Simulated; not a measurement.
# Electron–phonon scattering in VMo2 in the C11b ordering, part 4 of 5

Each step names its level of theory.

So far, highest frequency, solved or plainly interpolated (cm⁻¹): step 4 (phonons: q 2×2×2, k 6×6×6) 300; step 5 (electron–phonon run: q 2×2×2, k 6×6×6, scattering 8×8×8) 300; step 6 (coupling and resistivity: q 2×2×2, k 8×8×8, scattering 12×12×12) 294; step 8 (resistivity: finite displacements, step 0.02 Å) 300.

The structure was built from a prototype and need not be the compound's stable phase.

## Step 10: Resistivity: D3(BJ) dispersion

Level of this step: DFT PBE+D3(BJ), scalar-relativistic, plane waves, PAW.

A dispersion correction changes the cell and the soft modes.

Contents of input.yaml:

```yaml
crystal:
  lattice:
    - [3.0690936223, 0.0, 1.6459e-06]
    - [0.0, 3.0690936223, 1.6459e-06]
    - [1.5345443446, 1.5345443446, 4.5994153535]
  atoms:
    - { symbol: V, position: [0.0, 0.0, 0.0] }
    - { symbol: Mo, position: [0.6649961011, 0.6649961011, 0.6700077978] }
    - { symbol: Mo, position: [0.3350038989, 0.3350038989, 0.3299922022] }
kpoints:
  mp_grid: { grid: [6, 6, 6] }
hamiltonian:
  xc: pbe
  dispersion: d3bj
scf:
  occupations: { method: methfessel_paxton, width: 0.2 }
output:
  eigenvalues: true
phonons:
  method: dfpt
  qmesh: [2, 2, 2]
  temperatures: { t_max: 1000, t_step: 50 }
  qpath:
    path:
      - [[0.0, 0.0, 0.0], [0.5, 0.5, 0.5], [0.5, 0.5, 0.75], [0.5, 0.0, 0.5], [0.0, 0.0, 0.0], [0.0, 0.0, 0.5], [0.44434229, 0.0, 0.72217114]]
      - [[0.55565771, 0.0, 0.27782886], [0.0, 0.0, 0.0]]
      - [[0.5, 0.5, 0.5], [0.55565771, 0.44434229, 0.5]]
      - [[0.44434229, 0.44434229, 0.94434229], [0.0, 0.0, 0.5]]
    npoints: 10
  electrical_resistivity:
    mesh: [8, 8, 8]
    temperatures: [20.0, 50.0, 77.0, 100.0, 150.0, 200.0, 300.0, 400.0, 600.0, 800.0]
  electron_occupations: "off"
```

Run with:

```bash
$ dft run input.yaml --threads 4 --pin off --max-ram 8192MiB --backend cpu --events-out ev --progress --plain --runs-dir out
```

Numbers of over 12 decimals in the logs are rounded to 6 here.

Output:

```text
[...]
Crystal: 3 atoms, lattice volume = 43.323 Å³
Basis set: ecut = 420 eV, 859 PW (Γ), exchange–correlation on 72×72×72 points (8 copies of the dense FFT grid, shifted against one another)
Bands: 25, of which v1, the nominal top of the filled ones, is band 21 counted from 1 (20 counted from 0)
Symmetry: 16 space group operations
k-points: 30 of 216
[...]
SCF iter   1: F=—  HF=-12826.934281 eV  |F-HF|=—  |Δ(HF+E_count)|=         —  Δρ=4.42e-3  dr2=5.03e-3  ethr=1.77e-3  ⟨swp⟩=4.9  Hψ=5710  notcnv=0
[...]
SCF iter   9: F=-12826.936120 eV  HF=-12826.936120 eV  |F-HF|=1.82e-12  |Δ(HF+E_count)|=  5.46e-12  S|Δr|=    0.00e0  Δρ=4.28e-8  dr2=7.87e-13  ethr=1.00e-12  ⟨swp⟩=7.9  Hψ=3514  notcnv=0
SCF 1 converged in 9 iterations: F = -12826.936120 eV  dr2 = 7.87e-13
[...]
Bands: 29, of which v1, the nominal top of the filled ones, is band 21 counted from 1 (20 counted from 0)
SCF iter   1: F=—  HF=-12826.934281 eV  |F-HF|=—  |Δ(HF+E_count)|=         —  Δρ=4.42e-3  dr2=5.03e-3  ethr=1.77e-3  ⟨swp⟩=4.9  Hψ=3080  notcnv=0
[...]
SCF iter   9: F=-12826.936120 eV  HF=-12826.936120 eV  |F-HF|=5.46e-12  |Δ(HF+E_count)|=  5.46e-12  S|Δr|=    0.00e0  Δρ=4.26e-8  dr2=7.96e-13  ethr=1.00e-12  ⟨swp⟩=2.0  Hψ=1606  notcnv=0
SCF 2 converged in 9 iterations: F = -12826.936120 eV  dr2 = 7.96e-13
[...]
SCF converged after 9 iterations
[...]
Free energy (F): -12826.936120 eV
[...]
Internal energy: -12826.936344 eV  (E = F + TS)
E sigma→0 (E₀):  -12826.936176 eV
Entropy (-TS):   0.000225 eV (0.075 meV/atom)
Fermi energy:    20.183309 eV
[...]
--- Band table (eV; the first three rows and the last of 30) ---
  k-point 0: bands = [... 17 lower, 19.6399, 19.6399, 19.6686, 21.5266, 21.5266, 21.5278, 21.5278, 22.3790, ... 4 higher]
  k-point 1: bands = [... 17 lower, 19.5870, 19.5870, 19.7822, 20.6830, 20.6830, 22.0843, 22.1150, 22.4798, ... 4 higher]
  k-point 2: bands = [... 17 lower, 19.4662, 19.4662, 20.1159, 20.2006, 20.2006, 21.2851, 21.3430, 22.7199, ... 4 higher]
  k-point 29: bands = [... 17 lower, 18.4618, 18.6644, 20.4861, 21.5476, 22.3439, 22.4772, 22.6519, 23.3401, ... 4 higher]
[...]
ASR residual: 1.800e-5 → 0.000e0 eV/Å²; symmetrization residual: 5.678e-7 eV/Å²
  pairwise dispersion correction: d3bj (s6 = 1.0, s8 = 0.7875, a1 = 0.4289, a2_bohr = 4.4407), with the weights of each atom's references fixed at the reference crystal's, and the forces and stress that the weights' published response gives there kept as a pressure on the atom's counted neighbours (hamiltonian.dispersion)
  ASR residual per site (eV/Å²): 1.80e-5 2.23e-6 2.23e-6
  Γ frequencies (cm⁻¹): 0.00 0.00 0.00 209.16 209.16 226.87 226.87 276.18 314.53
--- Phonons (arbitrary-q DFPT): 4 irreducible q on the 2×2×2 mesh ---
[...]
interpolated dispersion: 94 rows × 9 modes
[...]
--- Electrical resistivity: potentials and phonons of a 2×2×2 supercell ---
[...]
at the Fermi level of each mesh (of a tensor a third of its trace):
[...]
8×8×8                     0.7873              7.4709    0.2408    0.2382          25.404
          4×4×4                     0.8038              5.6838    0.2465    0.2500          26.284
  resistivity on the deck's mesh, µΩ·cm:
[...]
20.00     9.0231e-4              no     8.8078e-4     8.8078e-4     9.4538e-4       3.3951e-3         1.7465e-3
     50.00     6.2711e-2              no     6.3025e-2     6.3025e-2     6.2084e-2       1.0386e-1         7.2092e-2
     77.00     3.1345e-1              no     3.1136e-1     3.1137e-1     3.1763e-1       4.1663e-1         3.4031e-1
    100.00     6.6941e-1              no     6.6070e-1     6.6070e-1     6.8684e-1       8.0894e-1         7.1680e-1
    150.00      1.6349e0              no      1.6029e0      1.6029e0      1.6989e0        1.7942e0          1.7313e0
    200.00      2.6310e0              no      2.5727e0      2.5727e0      2.7478e0        2.7960e0          2.7744e0
    300.00      4.5268e0              no      4.4180e0      4.4180e0      4.7443e0        4.7323e0          4.7586e0
    400.00      6.3417e0              no      6.1860e0      6.1860e0      6.6530e0        6.6088e0          6.6592e0
    600.00      9.8944e0              no      9.6491e0      9.6491e0      1.0385e1        1.0300e1          1.0382e1
    800.00      1.3444e1              no      1.3108e1      1.3108e1      1.4117e1        1.3999e1          1.4106e1
[...]
vibrations of 8 cells: unjudged by the run; compare a larger repeat
[...]
```

It took 70 s on 4 threads of Intel Xeon 6975P-C (Granite Rapids), shared host; peak memory 0.87 GiB.

Numbers from this step:

* zero point energy: 0.1243 eV/cell
* highest frequency, solved or plainly interpolated: 314.5 cm⁻¹
* Debye temperature (second moment): 426 K
* resistivity at 300 K: 4.527 μΩ cm, mean of the axes
* coupling constant λ: 0.2408
* density of states at the Fermi level: 0.7873 states/eV a spin and cell
* log mean phonon energy ħω_log: 25.4 meV
* transport coupling constant λ_tr: 0.2381, 0.2381, 0.2385 (xx, yy, zz)
* Drude plasma energy: 7.569, 7.569, 7.27 eV (xx, yy, zz)
* resistivity times mean free path: 7.085, 7.085, 7.229 × 10⁻¹⁶ Ω m² (xx, yy, zz)
* second-moment phonon energy ħω₂: 27.97 meV, from the broadened α²F curve

The Eliashberg function α²F has structure finer than the step of the table below, so its rows give means over 2 meV, whole bins alone (the curve runs from 0.152 to 38.8 meV). Peaks (meV: height): α²F 26.4: 0.235, 29.1: 0.267, 34.6: 0.358, 35.5: 0.335; α²F tr 26.4: 0.253, 29.1: 0.285, 34.6: 0.378, 35.5: 0.361.

Eliashberg function α²F against phonon energy; means over each step:

```
phonon energy (meV)      α²F   α²F tr
                  2   1.0e-4   3.1e-5
                  4  0.00104   4.2e-4
                  6  0.00289  0.00149
                  8  0.00505  0.00365
                 10  0.00800  0.00756
                 12   0.0134   0.0140
                 14   0.0195   0.0207
                 16   0.0248   0.0251
                 18   0.0364   0.0340
                 20   0.0604   0.0542
                 22   0.0872   0.0799
                 24    0.128    0.120
                 26    0.195    0.196
                 28    0.181    0.169
                 30    0.187    0.193
                 32    0.127    0.131
                 34    0.220    0.232
                 36    0.242    0.266
```

By its own test the run is not converged in the mesh. λ = 0.241 and 4.53 μΩ cm at 300 K, against 0.242 and 5.03 in the run with q 2×2×2, k 6×6×6, scattering 8×8×8 (-0.6 % and -9.9 %). The run's own test puts 98 % between its two finest meshes on the component of the resistivity at 300 K that moves most, more than that change; on the next coarser mesh the mean ρ changes by -10.6 % between the two runs, against -9.9 % on the finest.

## Step 11: Electron–phonon run: q 3×3×3, k 9×9×9, scattering 16×16×16

The next rung changes the q mesh, which sets the reach of the force constants and couplings; the k mesh of the density and its response; the scattering mesh, which samples the Fermi surface; the phonon self-energy between the q points, now taken in.

This step: DFT PBE, scalar-relativistic, plane waves, PAW.

Contents of input.yaml:

```yaml
crystal:
  lattice:
    - [3.1035034862, 0.0, 1.6643e-06]
    - [0.0, 3.1035034862, 1.6643e-06]
    - [1.5517492495, 1.5517492495, 4.6497902327]
  atoms:
    - { symbol: V, position: [0.0, 0.0, 0.0] }
    - { symbol: Mo, position: [0.6654213745, 0.6654213745, 0.669157251] }
    - { symbol: Mo, position: [0.3345786255, 0.3345786255, 0.330842749] }
kpoints:
  mp_grid: { grid: [9, 9, 9] }
hamiltonian:
  xc: pbe
scf:
  occupations: { method: methfessel_paxton, width: 0.2 }
output:
  eigenvalues: true
phonons:
  method: dfpt
  qmesh: [3, 3, 3]
  temperatures: { t_max: 1000, t_step: 50 }
  qpath:
    path:
      - [[0.0, 0.0, 0.0], [0.5, 0.5, 0.5], [0.5, 0.5, 0.75], [0.5, 0.0, 0.5], [0.0, 0.0, 0.0], [0.0, 0.0, 0.5], [0.44431374, 0.0, 0.72215687]]
      - [[0.55568626, 0.0, 0.27784313], [0.0, 0.0, 0.0]]
      - [[0.5, 0.5, 0.5], [0.55568626, 0.44431374, 0.5]]
      - [[0.44431374, 0.44431374, 0.94431374], [0.0, 0.0, 0.5]]
    npoints: 10
  electrical_resistivity:
    mesh: [16, 16, 16]
    temperatures: [20.0, 50.0, 77.0, 100.0, 150.0, 200.0, 300.0, 400.0, 600.0, 800.0]
```

Output:

```text
[...]
Crystal: 3 atoms, lattice volume = 44.786 Å³
Basis set: ecut = 420 eV, 891 PW (Γ), exchange–correlation on 72×72×72 points (8 copies of the dense FFT grid, shifted against one another)
Bands: 25, of which v1, the nominal top of the filled ones, is band 21 counted from 1 (20 counted from 0)
Symmetry: 16 space group operations
k-points: 75 of 729
[...]
600.00      1.0887e1              no      1.0463e1      1.0463e1      1.1736e1        1.1407e1          1.1387e1
    800.00      1.4660e1              no      1.4081e1      1.4081e1      1.5817e1        1.5389e1          1.5329e1
[...]
vibrations of 27 cells: unjudged by the run; compare a larger repeat
[...]
at the force constants' own smearing the fine mesh and the k-points of their solves give squared frequencies that differ by 3.1 % of the larger at the most, at (0, 0.3333, 0)
[key lines of the parts left out:]
SCF converged after 9 iterations
Free energy (F): -12824.814220 eV
Fermi energy:    19.469743 eV
```

The job ended after 12 min (4 threads; peak memory 6.3 GiB; 46 min of CPU time).

Numbers from this step:

- volume per atom: 14.93 Å³
- zero point energy: 0.1184 eV/cell
- highest frequency, solved or plainly interpolated: 296.6 cm⁻¹
- Debye temperature (second moment): 406 K
- resistivity at 300 K: 5.127 μΩ cm, mean of the axes
- coupling constant λ: 0.2454
- density of states at the Fermi level: 0.8128 states/eV a spin and cell
- log mean phonon energy ħω_log: 24.42 meV
- transport coupling constant λ_tr: 0.2425, 0.2425, 0.2436 (xx, yy, zz)
- Drude plasma energy: 7.176, 7.176, 6.784 eV (xx, yy, zz)
- resistivity times mean free path: 7.531, 7.531, 8.082 × 10⁻¹⁶ Ω m² (xx, yy, zz)
- second-moment phonon energy ħω₂: 26.71 meV, from the broadened α²F curve

By its own test the run is not converged in the mesh. λ = 0.245 and 5.13 μΩ cm at 300 K, against 0.240 and 5.26 in the run with q 2×2×2, k 8×8×8, scattering 12×12×12 (+2.4 % and -2.6 %). The run's own test puts 5 % between its two finest meshes on the component of the resistivity at 300 K that moves most, more than that change.

## Step 12: All levels side by side

Times are for 4 threads of Intel Xeon 6975P-C (Granite Rapids), shared host. The series side by side:

```
no.                                    run  resistivity at 300 K (μΩ cm, mean of the axes)  coupling constant λ  log mean phonon energy ħω_log (meV)     time  memory (GiB)
  1     q 2×2×2, k 6×6×6, scattering 8×8×8                                           5.025               0.2422                                 24.2     75 s          0.87
  2  q 2×2×2, k 8×8×8, scattering 12×12×12                                           5.263               0.2397                                24.19  2.7 min           1.4
  3  q 3×3×3, k 9×9×9, scattering 16×16×16                                           5.127               0.2454                                24.42   12 min           6.3
```

(Part 4 of 5 ends here.)

[Logs are printed without paths, hosts, clocks, repeated set-up lines and the standing remarks that a program may print on its own settings, such as how far it seeks lower states.]

[Hosts, paths, dates, database ids (printed as entryN), source tags and the programs' standing remarks are cut or masked in the printed files.]
